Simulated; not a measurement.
# How the conductance of NiSi2/CaF2/NiSi2 changes with thickness, part 2 of 2

Wanted: T(E), the conductance and its decay constant for NiSi2/CaF2/NiSi2. Both electrodes are NiSi2 fluorite(111); the barrier is CaF2 fluorite(111) (whole trilayers). In the first transport cell, after relaxation, the nearest pair of electrode and barrier is Si–F at 2.84 Å, along the normal, too long for a bond, at the lower face and Si–F at 2.84 Å, along the normal, too long for a bond, at the upper one. A gap without bonds adds to the barrier. All share a net of side 3.84 Å, which strains the lower electrode by +0.0 % and the barrier by -1.4 %, against typed lattice constants near PBE's. The first steps treat the bulk electrodes alone.

PBE DFT, plane waves, PAW files (the session's first sound run).

So far, transmission at the Fermi level (a spin, zone mean): step 4 (the open system: T(E)) 5.1e-7. Also channels of the lower lead: step 4 1.16.

## Step 5: Conductance, atomic planes in the barrier 6, gap between the electrodes 10.53 Å

System of this step: NiSi2/CaF2/NiSi2. The cell holds 56 atoms: 34 Si, 16 Ni, 4 F and 2 Ca. Cell: a = 3.840 Å, b = 3.840 Å, c = 74.807 Å, α = 90.0°, β = 90.0°, γ = 120.0°. Regions: left electrode, 25 atoms (17 Si and 8 Ni); barrier, 6 atoms (4 F and 2 Ca); right electrode, 25 atoms (17 Si and 8 Ni). Vacuum lies along c.

The conductance needs T(E) within ten thermal energies of the Fermi level, on steps under 1.5 kT, and a finer mesh (24×24), since the current can rest on few wavevectors.

Contents of input.yaml:

```yaml
crystal:
  lattice:
    - [3.84, 0.0, 0.0]
    - [-1.92, 3.3255375505, 0.0]
    - [0.0, 0.0, 74.8074522038]
  atoms:
    - { symbol: Si, position: [0.0, 0.0, 0.0935735651] }
    - { symbol: Si, position: [0.66666667, 0.33333333, 0.1144500584] }
    - { symbol: Ni, position: [0.0, 0.0, 0.1251510594] }
    - { symbol: Si, position: [0.33333333, 0.66666667, 0.1358520604] }
    - { symbol: Si, position: [0.0, 0.0, 0.1567285537] }
    - { symbol: Ni, position: [0.33333333, 0.66666667, 0.1674295547] }
    - { symbol: Si, position: [0.66666667, 0.33333333, 0.1781305557] }
    - { symbol: Si, position: [0.33333333, 0.66666667, 0.199007049] }
[... 44 atom lines left out ...]
    - { symbol: Si, position: [0.0, 0.0, 0.8641479396] }
    - { symbol: Ni, position: [0.33333333, 0.66666667, 0.8748489406] }
    - { symbol: Si, position: [0.66666667, 0.33333333, 0.8855499416] }
    - { symbol: Si, position: [0.33333333, 0.66666667, 0.9064264349] }
kpoints:
  mp_grid: { grid: [8, 8, 1] }
scf:
  occupations: { method: fermi_dirac, width: 0.1 }
  max_iter: 150
hamiltonian:
  xc: pbe
output:
  transmission:
    kmesh: [24, 24]
    e_range: [-0.26, 0.27]
    de: 0.0375
    leads: [[10, 13], [42, 45]]
```

Run with:

```
$ dft run input.yaml --threads 8 --pin off --max-ram 24576MiB --backend cpu --events-out ev --progress --plain --runs-dir out
```

Wall time 3.7 min (8 threads of Arm Neoverse V2, shared host); peak memory 11 GiB; 23 min of CPU time.

Numbers from this step:

One spin. The transmission, zone mean by energy, zero at the Fermi level:

```
energy (eV)  transmission, zone mean
     -0.260                   1.1e-5
     -0.223                   1.1e-5
     -0.185                   1.1e-5
     -0.147                   1.2e-5
     -0.110                   1.3e-5
     -0.072                   1.4e-5
     -0.035                   1.9e-5
      0.003                   1.8e-5
      0.040                   1.7e-5
      0.077                   1.8e-5
      0.115                   2.7e-5
      0.152                   1.1e-4
      0.190                   1.9e-4
      0.228                   6.3e-5
      0.265                   7.3e-5
```

One spin. Table of open channels, zone mean, lower lead = upper lead by energy, zero at the Fermi level:

```
energy (eV)  open channels, zone mean, lower lead = upper lead
     -0.260                                              0.842
     -0.223                                              0.852
     -0.185                                              0.915
     -0.147                                              0.967
     -0.110                                               1.01
     -0.072                                               1.01
     -0.035                                               1.01
      0.003                                               1.04
      0.040                                               1.06
      0.077                                               1.08
      0.115                                               1.15
      0.152                                               1.15
      0.190                                               1.19
      0.228                                               1.28
      0.265                                               1.30
```

Transmission over k1 and k2. At 0.0025 eV from the Fermi level; zeros and values more than six decades under the largest are shown at that floor.

log10 of the mean of each cell; the least values stand at a floor. Values, 12 rows by 16 columns:
```
-6.7 -6.1 -5.9 -6.2 -9.6 -9.6 -6.1 -5.9 -6.2 -6.7 -7.2 -7.7 -9.6 -9.6 -7.3 -7.3
-6.4 -5.9 -5.4 -5.3 -5.7 -5.9 -5.7 -5.4 -5.4 -5.8 -6.5 -7.5 -9.6 -9.6 -9.6 -7.4
-9.6 -6.6 -5.6 -5.0 -4.8 -4.9 -4.8 -4.8 -4.8 -5.3 -6.4 -9.6 -9.6 -9.6 -9.6 -9.6
-7.5 -9.6 -6.1 -5.1 -4.4 -4.0 -4.1 -3.9 -4.2 -4.5 -5.4 -6.3 -9.6 -7.5 -7.4 -7.4
-6.4 -6.0 -5.7 -5.1 -4.8 -3.9 -3.9 -4.0 -4.0 -3.9 -4.8 -5.1 -5.7 -5.9 -6.4 -7.1
-6.8 -5.9 -5.3 -5.0 -4.4 -4.1 -3.9 -4.5 -4.8 -4.0 -4.0 -4.3 -4.8 -5.2 -5.7 -6.4
-6.9 -6.6 -5.8 -5.4 -5.0 -4.3 -4.0 -3.9 -4.3 -4.1 -3.8 -4.0 -4.8 -5.1 -5.6 -6.0
-6.8 -7.3 -6.6 -6.4 -6.3 -5.4 -4.8 -4.1 -4.0 -3.8 -4.0 -4.1 -4.8 -5.3 -6.6 -6.5
-9.6 -9.6 -9.6 -9.6 -9.6 -9.6 -5.5 -4.9 -4.3 -4.5 -4.4 -4.3 -4.8 -5.2 -6.8 -9.6
-7.5 -9.6 -9.6 -9.6 -9.6 -7.5 -6.0 -5.4 -5.0 -5.1 -5.2 -5.2 -5.1 -5.1 -5.6 -6.2
-6.7 -7.5 -9.6 -9.6 -9.6 -7.4 -6.6 -6.0 -5.6 -5.7 -6.4 -9.6 -6.2 -5.7 -5.7 -6.0
-7.2 -7.0 -6.8 -7.8 -9.6 -7.2 -6.8 -7.0 -6.7 -6.4 -6.5 -7.8 -9.6 -6.6 -6.3 -6.6
```
Columns: k1 (b1) from -0.5 to 0.458; rows upwards: k2 (b2) from -0.5 to 0.458.

G = 1.1e10 S/m² (1/G = 89.5 Ω µm²). The largest error estimate is 207 %, from the leads' potential steps. In the worse lead the potential repeats within 12 meV, which the program lets pass, though it still puts 207 % of error on the junction's conductance through them. By hand, Landauer's formula with T at one energy: G = (e²/h) ΣT / A = 3.874e-5 S × 3.5e-5 / 12.77 Å² = 1.1e10 S/m², with T summed over both spins. The printed value averages T over the Fermi window and is 1.0 times this.

## Step 6: Conductance on a fine mesh, 59 atoms

System of this step: NiSi2/CaF2/NiSi2. The cell holds 59 atoms: 34 Si, 16 Ni, 6 F and 3 Ca. Cell: a = 3.840 Å, b = 3.840 Å, c = 78.023 Å, α = 90.0°, β = 90.0°, γ = 120.0°. Regions: left electrode, 25 atoms (17 Si and 8 Ni); barrier, 9 atoms (6 F and 3 Ca); right electrode, 25 atoms (17 Si and 8 Ni). Vacuum lies along c.

Barrier layers are added or taken out in the middle, and the relaxed faces stay.

Contents of input.yaml:

```yaml
crystal:
  lattice:
    - [3.84, 0.0, 0.0]
    - [-1.92, 3.3255375505, 0.0]
    - [0.0, 0.0, 78.0231541182]
  atoms:
    - { symbol: Si, position: [0.0, 0.0, 0.0897169575] }
    - { symbol: Si, position: [0.66666667, 0.33333333, 0.1097330321] }
    - { symbol: Ni, position: [0.0, 0.0, 0.1199929944] }
    - { symbol: Si, position: [0.33333333, 0.66666667, 0.1302529567] }
    - { symbol: Si, position: [0.0, 0.0, 0.1502690314] }
    - { symbol: Ni, position: [0.33333333, 0.66666667, 0.1605289937] }
    - { symbol: Si, position: [0.66666667, 0.33333333, 0.170788956] }
    - { symbol: Si, position: [0.33333333, 0.66666667, 0.1908050306] }
[... 47 atom lines left out ...]
    - { symbol: Si, position: [0.33333333, 0.66666667, 0.8697470433] }
    - { symbol: Ni, position: [0.66666667, 0.33333333, 0.8800070056] }
    - { symbol: Si, position: [0.0, 0.0, 0.8902669679] }
    - { symbol: Si, position: [0.66666667, 0.33333333, 0.9102830425] }
kpoints:
  mp_grid: { grid: [8, 8, 1] }
scf:
  occupations: { method: fermi_dirac, width: 0.1 }
  max_iter: 150
hamiltonian:
  xc: pbe
output:
  transmission:
    kmesh: [24, 24]
    e_range: [-0.26, 0.27]
    de: 0.0375
    leads: [[10, 13], [45, 48]]
```

Elapsed: 4 min, on 8 threads; peak memory 12 GiB.

Numbers from this step:

```yaml
free_energy: -125385.0687 eV
fermi_energy: 8.639 eV
transmission_at_the_fermi_level_a_spin_zone_mean: 3.75e-7
potential_step_in_the_lower_lead: 12 meV
potential_step_in_the_upper_lead: 12 meV
junction_conductance: 2.34e8 S/m²
error_estimates_by_source_in_the_log_s_order: 0.1, 6.5, 41, 22, 1.1 %
resistance_area_product_beyond_the_leads: 4281 Ω um²
```

One spin. Transmission, zone mean against energy, zero at the Fermi level:

| energy (eV) | transmission, zone mean |
| --- | --- |
| -0.260 | 2.2e-7 |
| -0.223 | 2.1e-7 |
| -0.185 | 2.1e-7 |
| -0.147 | 2.4e-7 |
| -0.110 | 2.6e-7 |
| -0.072 | 2.9e-7 |
| -0.035 | 4.0e-7 |
| 0.003 | 3.7e-7 |
| 0.040 | 3.6e-7 |
| 0.077 | 4.1e-7 |
| 0.115 | 5.1e-7 |
| 0.152 | 9.6e-7 |
| 0.190 | 1.2e-6 |
| 0.228 | 8.4e-7 |
| 0.265 | 1.0e-6 |

One spin. The open channels, zone mean, lower lead = upper lead by energy, zero at the Fermi level:

(Unchanged from step 5.)

Transmission over k1 and k2. At 0.0025 eV from the Fermi level; zeros and values more than six decades under the largest are shown at that floor.

log10 of the mean of each cell; the least values stand at a floor. Values, 12 rows by 16 columns:
```
 -8.6  -8.2  -8.1  -8.4 -11.2 -11.2  -8.2  -8.1  -8.3  -8.8  -8.7  -9.0 -11.2 -11.2  -8.8  -8.9
 -8.4  -8.0  -7.6  -7.6  -7.8  -8.0  -7.9  -7.6  -7.6  -8.0  -8.4  -9.2 -11.2 -11.2 -11.2  -9.0
-11.2  -8.9  -7.8  -7.1  -6.8  -6.8  -6.7  -6.8  -6.8  -7.4  -8.7 -11.2 -11.2 -11.2 -11.2 -11.2
 -9.4 -11.2  -8.2  -7.1  -6.2  -5.8  -5.7  -5.6  -5.9  -6.3  -7.4  -8.4 -11.2  -9.4  -8.8  -8.8
 -8.4  -8.2  -7.9  -7.1  -6.6  -5.6  -5.5  -5.5  -5.5  -5.5  -6.7  -7.0  -7.8  -8.1  -8.4  -9.0
 -8.8  -8.1  -7.6  -7.1  -6.2  -5.8  -5.5  -6.0  -6.3  -5.6  -5.6  -6.0  -6.8  -7.3  -7.9  -8.5
 -9.0  -8.6  -8.0  -7.7  -7.0  -6.0  -5.6  -5.4  -5.8  -5.6  -5.4  -5.7  -6.7  -7.2  -7.8  -8.1
 -8.6  -8.7  -8.5  -8.6  -8.5  -7.4  -6.7  -5.8  -5.6  -5.4  -5.6  -5.9  -6.7  -7.3  -8.8  -8.6
-11.2 -11.2 -11.2 -11.2 -11.2 -11.2  -7.5  -6.9  -6.1  -6.3  -6.2  -6.1  -6.7  -7.3  -9.1 -11.2
 -9.4 -11.2 -11.2 -11.2 -11.2  -9.4  -8.2  -7.6  -7.1  -7.1  -7.2  -7.2  -7.1  -7.3  -7.9  -8.4
 -8.6  -8.8 -11.2 -11.2 -11.2  -8.7  -8.5  -8.2  -7.8  -7.9  -8.7 -11.2  -8.5  -7.9  -7.8  -8.1
 -9.4  -8.9  -8.6  -9.7 -11.2  -8.9  -8.7  -9.1  -8.7  -8.4  -8.5  -9.7 -11.2  -8.7  -8.3  -8.6
```
Columns: k1 (b1) from -0.5 to 0.458; rows upwards: k2 (b2) from -0.5 to 0.458.

G = 2.3e8 S/m² (1/G = 4281 Ω µm²), 0.021 times the step before of this kind. The largest error estimate is 41 %, from the mesh across the current. In the worse lead the potential repeats within 12 meV, which the program lets pass, though it still puts 22 % of error on the junction's conductance through them.

## Step 7: Conductance, atomic planes in the barrier 12, gap between the electrodes 16.96 Å

System of this step: NiSi2/CaF2/NiSi2. The cell holds 62 atoms: 34 Si, 16 Ni, 8 F and 4 Ca. Cell: a = 3.840 Å, b = 3.840 Å, c = 81.239 Å, α = 90.0°, β = 90.0°, γ = 120.0°. Regions: left electrode, 25 atoms (17 Si and 8 Ni); barrier, 12 atoms (8 F and 4 Ca); right electrode, 25 atoms (17 Si and 8 Ni). Vacuum lies along c.

Contents of input.yaml:

```yaml
crystal:
  lattice:
    - [3.84, 0.0, 0.0]
    - [-1.92, 3.3255375505, 0.0]
    - [0.0, 0.0, 81.2388560325]
  atoms:
    - { symbol: Si, position: [0.0, 0.0, 0.0861656643] }
    - { symbol: Si, position: [0.66666667, 0.33333333, 0.1053894367] }
    - { symbol: Ni, position: [0.0, 0.0, 0.1152432759] }
    - { symbol: Si, position: [0.33333333, 0.66666667, 0.125097115] }
    - { symbol: Si, position: [0.0, 0.0, 0.1443208874] }
    - { symbol: Ni, position: [0.33333333, 0.66666667, 0.1541747265] }
    - { symbol: Si, position: [0.66666667, 0.33333333, 0.1640285657] }
    - { symbol: Si, position: [0.33333333, 0.66666667, 0.1832523381] }
[... 50 atom lines left out ...]
    - { symbol: Si, position: [0.66666667, 0.33333333, 0.874902885] }
    - { symbol: Ni, position: [0.0, 0.0, 0.8847567241] }
    - { symbol: Si, position: [0.33333333, 0.66666667, 0.8946105633] }
    - { symbol: Si, position: [0.0, 0.0, 0.9138343357] }
kpoints:
  mp_grid: { grid: [8, 8, 1] }
scf:
  occupations: { method: fermi_dirac, width: 0.1 }
  max_iter: 150
hamiltonian:
  xc: pbe
output:
  transmission:
    kmesh: [24, 24]
    e_range: [-0.26, 0.27]
    de: 0.0375
    leads: [[10, 13], [48, 51]]
```

Wall time 4.2 min (8 threads); peak memory 13 GiB.

G = 5.5e6 S/m² (1/G = 1.8e5 Ω µm²), 0.024 times the step before of this kind, a change inside the error estimates. The largest error estimate is 30202 %, from the leads' potential steps. In the worse lead the potential repeats within 12 meV, which the program lets pass, though it still puts 30202 % of error on the junction's conductance through them.

## Step 8: Conductance on a fine mesh, atomic planes in the barrier 18, gap between the electrodes 23.39 Å

System of this step: NiSi2/CaF2/NiSi2. The cell holds 68 atoms: 34 Si, 16 Ni, 12 F and 6 Ca. Its edges and angles: a = 3.840 Å, b = 3.840 Å, c = 87.670 Å, α = 90.0°, β = 90.0°, γ = 120.0°. Regions: left electrode, 25 atoms (17 Si and 8 Ni); barrier, 18 atoms (12 F and 6 Ca); right electrode, 25 atoms (17 Si and 8 Ni). Vacuum lies along c.

Contents of input.yaml:

```yaml
crystal:
  lattice:
    - [3.84, 0.0, 0.0]
    - [-1.92, 3.3255375505, 0.0]
    - [0.0, 0.0, 87.6702598612]
  atoms:
    - { symbol: Si, position: [0.0, 0.0, 0.0798446362] }
    - { symbol: Si, position: [0.66666667, 0.33333333, 0.0976581715] }
    - { symbol: Ni, position: [0.0, 0.0, 0.1067891428] }
    - { symbol: Si, position: [0.33333333, 0.66666667, 0.115920114] }
    - { symbol: Si, position: [0.0, 0.0, 0.1337336494] }
    - { symbol: Ni, position: [0.33333333, 0.66666667, 0.1428646206] }
    - { symbol: Si, position: [0.66666667, 0.33333333, 0.1519955918] }
    - { symbol: Si, position: [0.33333333, 0.66666667, 0.1698091272] }
[... 56 atom lines left out ...]
    - { symbol: Si, position: [0.33333333, 0.66666667, 0.884079886] }
    - { symbol: Ni, position: [0.66666667, 0.33333333, 0.8932108572] }
    - { symbol: Si, position: [0.0, 0.0, 0.9023418285] }
    - { symbol: Si, position: [0.66666667, 0.33333333, 0.9201553638] }
kpoints:
  mp_grid: { grid: [8, 8, 1] }
scf:
  occupations: { method: fermi_dirac, width: 0.1 }
  max_iter: 150
hamiltonian:
  xc: pbe
output:
  transmission:
    kmesh: [24, 24]
    e_range: [-0.26, 0.27]
    de: 0.0375
    leads: [[10, 13], [54, 57]]
```

The job ended after 4.6 min (8 threads; peak memory 14 GiB; 30 min of CPU time).

One spin. The transmission, zone mean by energy, zero at the Fermi level:

| energy (eV) | transmission, zone mean |
| --- | --- |
| -0.260 | 2.0e-12 |
| -0.223 | 2.0e-12 |
| -0.185 | 2.2e-12 |
| -0.147 | 2.8e-12 |
| -0.110 | 3.2e-12 |
| -0.072 | 3.9e-12 |
| -0.035 | 5.5e-12 |
| 0.003 | 5.6e-12 |
| 0.040 | 6.2e-12 |
| 0.077 | 7.7e-12 |
| 0.115 | 1.0e-11 |
| 0.152 | 1.3e-11 |
| 0.190 | 1.5e-11 |
| 0.228 | 1.9e-11 |
| 0.265 | 2.3e-11 |

G = 3558 S/m² (1/G = 2.8e8 Ω µm²), 6.4e-4 times the step before of this kind. The largest error estimate is 35 %, from the mesh across the current. In the worse lead the potential repeats within 12 meV, which the program lets pass, though it still puts 30 % of error on the junction's conductance through them.

## Step 9: Conductance, atomic planes in the barrier 21, gap between the electrodes 26.61 Å

System of this step: NiSi2/CaF2/NiSi2. The cell holds 71 atoms: 34 Si, 16 Ni, 14 F and 7 Ca. Cell: a = 3.840 Å, b = 3.840 Å, c = 90.886 Å, α = 90.0°, β = 90.0°, γ = 120.0°. Regions: left electrode, 25 atoms (17 Si and 8 Ni); barrier, 21 atoms (14 F and 7 Ca); right electrode, 25 atoms (17 Si and 8 Ni). Vacuum lies along c.

Contents of input.yaml:

```yaml
crystal:
  lattice:
    - [3.84, 0.0, 0.0]
    - [-1.92, 3.3255375505, 0.0]
    - [0.0, 0.0, 90.8859617756]
  atoms:
    - { symbol: Si, position: [0.0, 0.0, 0.0770195954] }
    - { symbol: Si, position: [0.66666667, 0.33333333, 0.0942028572] }
    - { symbol: Ni, position: [0.0, 0.0, 0.1030107589] }
    - { symbol: Si, position: [0.33333333, 0.66666667, 0.1118186606] }
    - { symbol: Si, position: [0.0, 0.0, 0.1290019224] }
    - { symbol: Ni, position: [0.33333333, 0.66666667, 0.1378098242] }
    - { symbol: Si, position: [0.66666667, 0.33333333, 0.1466177259] }
    - { symbol: Si, position: [0.33333333, 0.66666667, 0.1638009877] }
[... 59 atom lines left out ...]
    - { symbol: Si, position: [0.66666667, 0.33333333, 0.8881813394] }
    - { symbol: Ni, position: [0.0, 0.0, 0.8969892411] }
    - { symbol: Si, position: [0.33333333, 0.66666667, 0.9057971428] }
    - { symbol: Si, position: [0.0, 0.0, 0.9229804046] }
kpoints:
  mp_grid: { grid: [8, 8, 1] }
scf:
  occupations: { method: fermi_dirac, width: 0.1 }
  max_iter: 150
hamiltonian:
  xc: pbe
output:
  transmission:
    kmesh: [24, 24]
    e_range: [-0.26, 0.27]
    de: 0.0375
    leads: [[10, 13], [57, 60]]
```

The job ended after 4.9 min (8 threads; peak memory 14 GiB; 32 min of CPU time).

G = 96.1 S/m² (1/G = 1.0e10 Ω µm²), 0.027 times the step before of this kind. The largest error estimate is 88 %, from the leads' potential steps. In the worse lead the potential repeats within 12 meV, which the program lets pass, though it still puts 88 % of error on the junction's conductance through them.

## Step 10: Comparing the runs

Times are for 8 threads of Arm Neoverse V2, shared host. Results by setting:

| no. | gap between the electrodes (Å) | junction conductance (S/m²) | resistance-area product beyond the leads (Ω um²) | time | memory (GiB) |
| --- | --- | --- | --- | --- | --- |
| 1 | 10.53 | 1.12e10 | 89.48 | 3.7 min | 11 |
| 2 | 13.74 | 2.34e8 | 4281 | 4 min | 12 |
| 3 | 16.96 | 5527200 | 180920 | 4.2 min | 13 |
| 4 | 23.39 | 3558 | 2.81e8 | 4.6 min | 14 |
| 5 | 26.61 | 96.14 | 1.04e10 | 4.9 min | 14 |

The runs together. Table of transmission, zone mean by energy, zero at the Fermi level:

```csv
energy (eV),10.53,13.74,16.96,23.39,26.61
-0.260,1.1e-5,2.2e-7,4.4e-9,2.0e-12,4.3e-14
-0.223,1.1e-5,2.1e-7,4.3e-9,2.0e-12,4.7e-14
-0.185,1.1e-5,2.1e-7,4.3e-9,2.2e-12,5.3e-14
-0.147,1.2e-5,2.4e-7,5.2e-9,2.8e-12,6.8e-14
-0.110,1.3e-5,2.6e-7,5.7e-9,3.2e-12,7.9e-14
-0.072,1.4e-5,2.9e-7,6.6e-9,3.9e-12,9.9e-14
-0.035,1.9e-5,4.0e-7,9.3e-9,5.5e-12,1.4e-13
0.003,1.8e-5,3.7e-7,8.8e-9,5.6e-12,1.5e-13
0.040,1.7e-5,3.6e-7,8.9e-9,6.2e-12,1.7e-13
0.077,1.8e-5,4.1e-7,1.0e-8,7.7e-12,2.2e-13
0.115,2.7e-5,5.1e-7,1.3e-8,1.0e-11,3.0e-13
0.152,1.1e-4,9.6e-7,1.6e-8,1.3e-11,3.8e-13
0.190,1.9e-4,1.2e-6,1.8e-8,1.5e-11,4.6e-13
0.228,6.3e-5,8.4e-7,2.1e-8,1.9e-11,6.0e-13
0.265,7.3e-5,1.0e-6,2.5e-8,2.3e-11,7.7e-13
```

## Step 11: Fit against thickness

This step: Fit of the logarithm of the conductance against the barrier's thickness, from PBE DFT, plane waves, PAW files.

No new run: the logarithm is fitted against the thickness.

This step gave:

| Quantity | Value |
| --- | --- |
| decay constant of the conductance | 1.15 Å⁻¹ |
| r.m.s. misfit of ln G | 0.08 |

From the end points alone, β = ln(1.12e+10 / 96.1) / 16.08 Å = 18.57 / 16.08 Å = 1.15 Å⁻¹. One end point carries an error estimate of 207 %; a factor of 3.1 on it would move β by 0.07 Å⁻¹.

## Step 12: Outcome

```
1/G at 10.5 Å gap : 89.5 Ω um²
1/G at 26.6 Å gap : 1.0e10 Ω um²
decay constant β  : 1.15 Å⁻¹
```

What this shows: A fit of ln G against d gives β = 1.1 Å⁻¹, and step by step the slopes are 1.20, 1.16, 1.14 and 1.12 Å⁻¹. They agree within a fifth, so G falls as one exponential, by a factor of ten every 2.0 Å. At the Fermi level the layers of the barrier in the wide-window run (9 planes) hold from 4.3e-5 to 0.022 states an eV and atom. A semilocal functional narrows gaps, which tends to make the decay too slow. The program's largest error estimate on these conductances is 30202 %, from the leads' potential steps, in the run that gave 5.5e6 S/m², so that value may be off by a large factor, and what is derived from it shares the doubt. No spin-orbit coupling, phonons, disorder or image charges enter; the interfaces are ordered, one cell wide and lattice-matched by strain. Semilocal gaps are too small, which can bring a band edge of the barrier nearer to the Fermi level than it is.

[Logs are printed without paths, hosts, clocks, repeated set-up lines and the standing remarks that a program may print on its own settings, such as how far it seeks lower states.]

[Hosts, paths, dates, database ids (printed as entryN), source tags and the programs' standing remarks are cut or masked in the printed files.]
